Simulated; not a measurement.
# Stack of 2H-WSe2 under Zr2CS2 MXene, upper layer turned by 180° in a perpendicular field, part 4 of 4

Wanted: the out-of-plane response of the stack of 2H-WSe2 under Zr2CS2 MXene, upper layer turned by 180°. A positive field points along +c.

Plane-wave DFT, PBE-D3(BJ), built-in PAW (the session's first sound run).

So far. Step 10 (Field on, atoms free, field -0.1 V/Å): The dipole is -0.136 e·Å, -0.0774 e·Å from its value without field. Step 11 (Response, atoms relaxed): The induced dipole is that of a conductor 13.75 Å thick.

**12. With spin-orbit coupling, k-mesh 12×12×1**

This step: plane-wave DFT, PBE, fully relativistic PAW with spin-orbit coupling.

Heavy atoms split their bands by spin-orbit coupling, so this run uses fully relativistic files and two-component states.

The input, input.yaml:

```yaml
crystal:
  lattice:
    - [3.3826690345, 0.0, 0.0]
    - [-1.6913345173, 2.9294773165, 0.0]
    - [0.0, 0.0, 29.9389645483]
  atoms:
    - { symbol: Se, position: [0.3333333333, 0.6666666667, 0.3006115988] }
    - { symbol: W, position: [0.0, 0.0, 0.3557063918] }
    - { symbol: Se, position: [0.3333333333, 0.6666666667, 0.410526401] }
    - { symbol: S, position: [0.0, 0.0, 0.5031960659] }
    - { symbol: Zr, position: [0.6666666667, 0.3333333333, 0.5568428356] }
    - { symbol: C, position: [0.3333333333, 0.6666666667, 0.6011335077] }
    - { symbol: Zr, position: [0.0, 0.0, 0.6460633702] }
    - { symbol: S, position: [0.6666666667, 0.3333333333, 0.6993884012] }
kpoints:
  mp_grid: { grid: [12, 12, 1] }
  band_path:
    path: [[0, 0, 0], [0.5, 0, 0], [0.33333333, 0.33333333, 0], [0, 0, 0]]
    npoints: 16
hamiltonian:
  xc: pbe
  pseudopotentials: { kind: paw_fr }
magnetization:
  noncollinear: true
  spin_orbit: true
scf:
  occupations: { method: fermi_dirac, width: 0.02585 }
  convergence: { dr2_threshold: 1.0e-09 }
efield:
  axis: 3
  dipole_correction: true
  ramp_position: 0.97
  ramp_width: 0.06
  amplitude: 0
output:
  write_potential: true
  write_density: true
  volumetric_format: npy
```

Command:

```sh
> dft run input.yaml --threads 4 --pin off --max-ram 6144MiB --backend cpu --events-out ev --progress --plain --runs-dir out
```

Numbers of over 12 decimals in the logs are rounded to 6 here.

Output:

```text
[...]
non-collinear run that drives no moment, with spin-orbit: no starting moment large enough to seed its density (crystal.atoms[].spin), no starting occupations that ask for one, no magnetisation constraint and no magnetic field, so the semilocal B_xc is pinned to zero
Crystal: 8 atoms, lattice volume = 296.679 Å³
Basis set: ecut = 420 eV, 5813 PW (Γ)
Bands: 104, of which v1, the nominal top of the filled ones, is band 86 counted from 1 (85 counted from 0)
Symmetry: 6 space group operations + 6 with time reversal
[...]
k-points: 19 of 144 (time reversal used)
Projection manifold: j_resolved (fully-relativistic pseudo-atomic orbitals)
[...]
SCF iter   1: F=—  HF=-31784.555557 eV  |F-HF|=—  |Δ(HF+E_count)|=         —  Δρ=5.63e-2  dr2=9.99e1  dr2_m=0.00e0 (ungated)  ethr=3.10e-3  |M|=0.00e0 ∫|m|=0.00e0 μB  |m|>n=0.0e0 m-floor=0.0e0 τ_xc=0.0e0  β_m=1.00  p=0.000 e·Å  D=8.77e-8 V/Å  ΔV_dip=-0.00 eV  dr2_dipole=3.64e1  V_vac-E_F(+/−)=7.17/7.17 eV  ⟨swp⟩=8.1  Hψ=9577  notcnv=0  defer=34
[...]
spin=Noncollinear: LDOS preconditioning applied to the charge; magnetization (m_x, m_y, m_z) channels mix plain (no charge-response kernel on spin).
SCF iter   2: F=—  HF=-31827.458854 eV  |F-HF|=—  |Δ(HF+E_count)|=    4.29e1  Δρ=1.57e-1  dr2=2.43e3  dr2_m=0.00e0 (ungated)  ethr=3.10e-3  |M|=0.00e0 ∫|m|=0.00e0 μB  |m|>n=0.0e0 m-floor=0.0e0 τ_xc=0.0e0  β_m=0.37  p=-0.251 e·Å  D=-1.53e-1 V/Å  ΔV_dip=4.57 eV  dr2_dipole=1.07e3  V_vac-E_F(+/−)=4.88/0.31 eV  ⟨swp⟩=13.1  Hψ=9015  notcnv=0  defer=163  recentre
[...]
SCF iter  17: F=-31779.853948 eV  HF=-31779.853948 eV  |F-HF|=1.13e-10  |Δ(HF+E_count)|=  8.26e-10  Δρ=5.07e-7  dr2=4.93e-10  dr2_m=0.00e0 (ungated)  ethr=1.16e-12  |M|=0.00e0 ∫|m|=0.00e0 μB  |m|>n=0.0e0 m-floor=0.0e0 τ_xc=0.0e0  p=-0.065 e·Å  D=-3.95e-2 V/Å  ΔV_dip=1.18 eV  dr2_dipole=2.27e-13  V_vac-E_F(+/−)=6.18/5.00 eV  ⟨swp⟩=13.4  Hψ=9308  notcnv=0
SCF 1 converged in 17 iterations: F = -31779.853948 eV  dr2 = 4.93e-10
[...]
SCF converged after 17 iterations
Magnetization: |M| = 0.0000 μB,  M = (+0.0000, +0.0000, +0.0000) μB
Absolute magnetization: 0.0000 μB (∫|m|)
  site 0: m = (+0.0000, +0.0000, +0.0000) μB, |m| = 0.0000 μB  (R = 1.05 Å)
  site 1: m = (+0.0000, +0.0000, +0.0000) μB, |m| = 0.0000 μB  (R = 1.05 Å)
  site 2: m = (+0.0000, +0.0000, +0.0000) μB, |m| = 0.0000 μB  (R = 1.05 Å)
  site 3: m = (+0.0000, +0.0000, +0.0000) μB, |m| = 0.0000 μB  (R = 1.04 Å)
  site 4: m = (+0.0000, +0.0000, +0.0000) μB, |m| = 0.0000 μB  (R = 0.97 Å)
  site 5: m = (+0.0000, +0.0000, +0.0000) μB, |m| = 0.0000 μB  (R = 0.97 Å)
  site 6: m = (+0.0000, +0.0000, +0.0000) μB, |m| = 0.0000 μB  (R = 0.98 Å)
  site 7: m = (+0.0000, +0.0000, +0.0000) μB, |m| = 0.0000 μB  (R = 1.04 Å)
Free energy (F): -31779.853948 eV
[...]
Internal energy: -31779.852710 eV  (E = F + TS)
E sigma→0 (E₀):  -31779.853329 eV
Entropy (-TS):   -0.001238 eV (-0.155 meV/atom)
Fermi energy:    2.880541 eV
Dipole field:    D = -0.039483 V/Å  (p = -0.064734 e·Å, saw-weighted, corrected)
Work function:   Φ+ = 6.1833 eV   Φ− = 5.0012 eV
[...]
--- Band table (eV; the first three rows and the last of 19) ---
  k-point 0: bands = [... 82 lower, 3.3102, 3.3102, 3.3770, 3.3770, 4.2750, 4.2750, 4.2788, 4.2788, ... 14 higher]
  k-point 1: bands = [... 82 lower, 2.9104, 2.9477, 2.9877, 2.9915, 4.1644, 4.1657, 4.6163, 4.6176, ... 14 higher]
  k-point 2: bands = [... 82 lower, 2.4943, 2.5062, 2.5464, 2.5481, 3.6930, 3.6963, 4.8330, 4.8965, ... 14 higher]
  k-point 18: bands = [... 82 lower, 0.7542, 0.7556, 2.4751, 2.9605, 3.9755, 3.9981, 5.3710, 5.4209, ... 14 higher]
```

Run time: 3.1 min. Hardware: 4 threads of Arm Neoverse V2, shared host; peak memory 3.1 GiB; 12 min of CPU time.

Numbers from this step:

```yaml
energy_at_zero_smearing: -31779.8533 eV
work_function_upper_face: 6.183 eV
work_function_lower_face: 5.001 eV
dipole_along_the_normal: -0.06473 e·Å
step_between_the_vacuum_levels: 1.182 eV
```

Electronic bands along the path, in eV, zero at the Fermi level:

```
  point  band 83  band 84  band 85  band 86  band 87  band 88  band 89  band 90
      Γ     0.43     0.43     0.50     0.50     1.39     1.39     1.40     1.40
halfway    -0.84    -0.84    -0.58    -0.57     0.29     0.30     1.85     1.95
      M    -0.95    -0.95    -0.46    -0.46    -0.44    -0.44     1.87     1.87
halfway    -1.40    -1.36    -0.73    -0.36     0.93     0.93     1.62     1.83
      K    -2.13    -2.12    -0.41     0.08     1.09     1.12     2.49     2.54
halfway    -1.04    -1.02    -1.00    -0.79     1.29     1.33     1.49     1.50
      Γ     0.43     0.43     0.50     0.50     1.39     1.39     1.40     1.40
```

The work function of the upper face is 6.18 eV.

**13. With spin-orbit coupling, k-mesh 12×12×1, field 0.1 V/Å**

The same in a field along the normal.

Changes to input.yaml since step 12:

```diff
@@ -16,5 +16,3 @@
   mp_grid: { grid: [12, 12, 1] }
-  band_path:
-    path: [[0, 0, 0], [0.5, 0, 0], [0.33333333, 0.33333333, 0], [0, 0, 0]]
-    npoints: 16
+  band_path: { path: [[0, 0, 0], [0.12, 0, 0]], npoints: 24 }
 hamiltonian:
@@ -33,3 +31,3 @@
   ramp_width: 0.06
-  amplitude: 0
+  amplitude: 0.1
 output:
```

Output:

```text
[...]
Crystal: 8 atoms, lattice volume = 296.679 Å³
Basis set: ecut = 420 eV, 5813 PW (Γ)
Bands: 104, of which v1, the nominal top of the filled ones, is band 86 counted from 1 (85 counted from 0)
Symmetry: 6 space group operations + 6 with time reversal
[...]
k-points: 19 of 144 (time reversal used)
[...]
k-point 0: bands = [... 82 lower, 3.3205, 3.3205, 3.3874, 3.3874, 4.2849, 4.2849, 4.2887, 4.2887, ... 14 higher]
  k-point 1: bands = [... 82 lower, 2.9030, 2.9429, 2.9961, 3.0006, 4.1749, 4.1758, 4.6262, 4.6275, ... 14 higher]
  k-point 2: bands = [... 82 lower, 2.4920, 2.5072, 2.5510, 2.5522, 3.7033, 3.7070, 4.8038, 4.8859, ... 14 higher]
  k-point 18: bands = [... 82 lower, 0.7686, 0.7777, 2.4529, 2.9381, 3.9543, 3.9769, 5.3728, 5.4299, ... 14 higher]
[key lines of the parts left out:]
SCF converged after 18 iterations
Magnetization: |M| = 0.0000 μB,  M = (+0.0000, +0.0000, +0.0000) μB
Free energy (F): -31779.851223 eV
Fermi energy:    2.875254 eV
Dipole field:    D = 0.006232 V/Å  (p = 0.010218 e·Å, saw-weighted, corrected)
```

It took 2.5 min on 4 threads; peak memory 3.1 GiB.

Numbers from this step:

```
energy at zero smearing : -31779.8506 eV
dipole along the normal : 0.01022 e·Å
```

The dipole is 0.0102 e·Å.

**14. Spin splitting near the zone centre**

This step: plane-wave DFT, PBE, fully relativistic PAW with spin-orbit coupling; spin splitting near the zone centre.

Levels that meet at the zone centre are followed outwards; a split that grows in proportion to k gives the Rashba parameter as ΔE/2k.

This step gave:

```yaml
largest_split_over_2k_that_stays_linear_in_k: 0.1057 eV Å
```

Groups of levels that meet at the zone centre and whose split, tested at two k, grows in proportion to k or stays under 1 meV; groups that fail this test are left out. Spin splitting, by row:

```
level at the first point (eV from the Fermi level)  states  split at k = 0.032 1/A (eV)  split over 2k (eV Å)
                                            -1.427       2                      1.00e-4                     0
                                            -1.161       2                      2.00e-4                     0
                                            -0.721       2                       0.0068                0.1057
                                             1.597       2                       0.0028               0.04352
```

**15. Varying the input**

This step: plane-wave DFT, PBE-D3(BJ), built-in PAW.

A run with a changed input: it repeats the earlier run at 0.1 V/Å with efield.amplitude from 0.1 to -0.3 and efield.dipole_correction from true to false.

input.yaml, the sections that differ from step 13:

```yaml
kpoints:
  mp_grid: { grid: [18, 18, 1] }
  band_path:
    path: [[0, 0, 0], [0.5, 0, 0], [0.33333333, 0.33333333, 0], [0, 0, 0]]
    npoints: 16
hamiltonian:
  xc: pbe
  dispersion: d3bj
scf:
  occupations: { method: fermi_dirac, width: 0.02585 }
  convergence: { dr2_threshold: 1.0e-10 }
efield:
  axis: 3
  dipole_correction: false
  ramp_position: 0.97
  ramp_width: 0.06
  amplitude: -0.3
# crystal, output: as in step 13
# magnetization: removed
```

Output:

```text
[...]
Crystal: 8 atoms, lattice volume = 296.679 Å³
Basis set: ecut = 420 eV, 5813 PW (Γ)
Bands: 52, of which v1, the nominal top of the filled ones, is band 43 counted from 1 (42 counted from 0)
Symmetry: 6 space group operations
[...]
k-points: 37 of 324 (time reversal used)
[...]
SCF iter   1: F=—  HF=-31758.043649 eV  |F-HF|=—  |Δ(HF+E_count)|=         —  Δρ=2.53e-2  dr2=1.10e2  ethr=1.77e-3  p=-0.089 e·Å  V_vac-E_F(+/−)=1.73/9.17 eV  ⟨swp⟩=8.8  Hψ=8286  notcnv=0  defer=13
[...]
SCF iter  16: F=-31756.244561 eV  HF=-31756.244561 eV  |F-HF|=7.28e-11  |Δ(HF+E_count)|=  3.64e-12  Δρ=4.64e-8  dr2=5.76e-12  ethr=1.00e-12  p=-0.531 e·Å  V_vac-E_F(+/−)=2.98/9.23 eV  ⟨swp⟩=14.4  Hψ=6426  notcnv=0
SCF 1 converged in 16 iterations: F = -31756.244561 eV  dr2 = 5.76e-12
[...]
SCF converged after 16 iterations
Free energy (F): -31756.244561 eV
[...]
Internal energy: -31756.240197 eV  (E = F + TS)
E sigma→0 (E₀):  -31756.242379 eV
Entropy (-TS):   -0.004364 eV (-0.546 meV/atom)
Fermi energy:    2.819873 eV
Dipole field:    D = -0.324097 V/Å  (p = -0.531374 e·Å, saw-weighted)
Work function:   not extracted (applied field tilts the vacuum); planar V_es + V_field profile in the machine report
[...]
--- Band table (eV; the first three rows and the last of 37) ---
  k-point 0: bands = [... 39 lower, 2.1695, 3.0604, 3.2666, 3.2666, 4.2051, 4.2051, 4.3631, 5.5952, ... 5 higher]
  k-point 1: bands = [... 39 lower, 2.2690, 2.8862, 3.0210, 3.0724, 4.1827, 4.3889, 4.5141, 5.5012, ... 5 higher]
  k-point 2: bands = [... 39 lower, 2.1433, 2.3520, 2.7331, 2.8543, 3.9509, 4.6959, 4.7849, 5.3186, ... 5 higher]
  k-point 36: bands = [... 39 lower, 0.5952, 0.6679, 0.7767, 2.8276, 4.1164, 5.3400, 5.5826, 5.5857, ... 5 higher]
```

It took 29 s on 4 threads; peak memory 1.1 GiB.

```
                     quantity  this run  earlier run  difference
dipole along the normal (e·Å)   -0.5314      0.01748       -0.55
```

The applied field differs, and the slope found earlier predicts a dipole of -0.285 e·Å; this run gives -0.531 e·Å, 0.25 e·Å less.

With the dipole correction off, the periodic images add a field of their own to the typed one.

These numbers are not those of the isolated slab.

**16. Varying the input**

An input spoilt on purpose, to show how the run answers: it repeats the earlier run at 0.1 V/Å with efield.ramp_position from 0.97 to 0.504, and scf.max_iter set to 60.

Changes to input.yaml since step 15:

```diff
@@ -25,8 +25,9 @@
   convergence: { dr2_threshold: 1.0e-10 }
+  max_iter: 60
 efield:
   axis: 3
-  dipole_correction: false
-  ramp_position: 0.97
+  dipole_correction: true
+  ramp_position: 0.504
   ramp_width: 0.06
-  amplitude: -0.3
+  amplitude: 0.1
 output:
```

Output:

```text
Engine: dft, aarch64-unknown-linux-gnu
Pseudopotentials: kind: paw
Pseudopotential: Se, paw, valence charge 16, recommended cutoff 420 eV (normal), Se.paw
Pseudopotential: W, paw, valence charge 14, recommended cutoff 420 eV (normal), W.paw
Pseudopotential: S, paw, valence charge 6, recommended cutoff 420 eV (normal), S.paw
Pseudopotential: Zr, paw, valence charge 12, recommended cutoff 420 eV (normal), Zr.paw
Pseudopotential: C, paw, valence charge 4, recommended cutoff 420 eV (normal), C.paw
Functional definition: PBE
  parameter kappa = 0.804
  parameter beta = 0.066725
  exchange = pbe_x(kappa = kappa, mu = beta*pi^2/3)
  correlation = pbe_c(beta = beta)
Crystal: 8 atoms, lattice volume = 296.679 Å³
Basis set: ecut = 420 eV, 5813 PW (Γ)
Bands: 52, of which v1, the nominal top of the filled ones, is band 43 counted from 1 (42 counted from 0)
Symmetry: 6 space group operations
Space group: P3m1 (ITA 156), of the structure as read, at distance tolerance 6.7e-5 Å
k-points: 37 of 324 (time reversal used)
Non-local potential: Se, projectors of the file, l = 0: 2, l = 1: 2, l = 2: 3, l = 3: 1
Non-local potential: W, projectors of the file, l = 0: 3, l = 1: 2, l = 2: 2, l = 3: 1
Non-local potential: S, projectors of the file, l = 0: 2, l = 1: 2, l = 2: 2
Non-local potential: Zr, projectors of the file, l = 0: 3, l = 1: 2, l = 2: 2, l = 3: 2
Non-local potential: C, projectors of the file, l = 0: 2, l = 1: 2, l = 2: 1
PAW form: soft (Blöchl's): semilocal exchange-correlation on the pseudo side does not see the compensation charge
PAW one-centre angular grid: Se, 590 points (default); XC on 64 Gauss nodes
PAW one-centre angular grid: W, 590 points (default); XC on 64 Gauss nodes
PAW one-centre angular grid: S, 110 points (default); XC on 64 Gauss nodes
PAW one-centre angular grid: Zr, 590 points (default); XC on 64 Gauss nodes
PAW one-centre angular grid: C, 110 points (default); XC on 64 Gauss nodes
Initial density: superposition of atomic densities (neutral atoms: chi_scale 0, normalization atom, screened), built separately for each of the 2 bonded fragments (scf.initial_density.interfragment_charge_transfer: auto; true builds it for the cell as a whole; a typed value also counts as a typed key of the start: scf.initial_density.chi_scale says what that changes, if anything)
Initial wavefunctions: pseudopotential atomic-orbital guess
Functional: x = pbe(κ = 0.804, μ = 0.219515), c = pbe(β = 0.066725)
Error: efield: ion 3 (S) at fractional coordinate 0.5032 along the field axis lies inside the sawtooth ramp with 2 of the planes that the density is read on at each end, [0.4947, 0.5733] — the ramp must sit in vacuum (an ion there feels the fictitious reversed slope); set or move the ramp (efield.ramp_position / ramp_width) or move the geometry
```

Elapsed: 0.33 s, on 4 threads; peak memory 0.51 GiB.

The input was rejected at the start.

The program's message: “Error: efield: ion 3 (S) at fractional coordinate 0.5032 along the field axis lies inside the sawtooth ramp with 2 of the planes that the density is read on at each end, [0.4947, 0.5733] — the ramp mu …”

The fault put into the input: the ramp among the atoms.

**17. What came out**

```yaml
gap_without_field: none
work_function_upper_face: 6.17 eV
step_between_the_vacuum_levels: 1.06 eV
equivalent_conductor_thickness_atoms_held: 13.8 Å
equivalent_conductor_thickness_atoms_relaxed: 13.7 Å
largest_split_over_2k_that_stays_linear_in_k_at_0p1_v_a: 0.106 eV Å
```

The induced dipole equals that of a perfect conductor 13.82 Å thick, while the outer atoms lie 11.94 Å apart. The two faces differ: the vacuum level above lies 1.06 eV higher than the one below. There is no gap over 0.03 eV, with or without the field. The main runs have no spin polarisation; a magnetic state could lie lower and would change these results. The field series itself is without spin-orbit coupling. The MXene's terminations sit over the metal atoms of its far layer; the site over carbon or nitrogen, which some compounds prefer, was not run.

[Logs are printed without paths, hosts, clocks, repeated set-up lines and the standing remarks that a program may print on its own settings, such as how far it seeks lower states.]

[Hosts, paths, dates, database ids (printed as entryN), source tags and the programs' standing remarks are cut or masked in the printed files.]

[Maps of the electrostatic potential energy from the program leave out the sawtooth potential of an applied field or a dipole correction, so their vacuum need not be flat; planar profiles and work functions include it.]
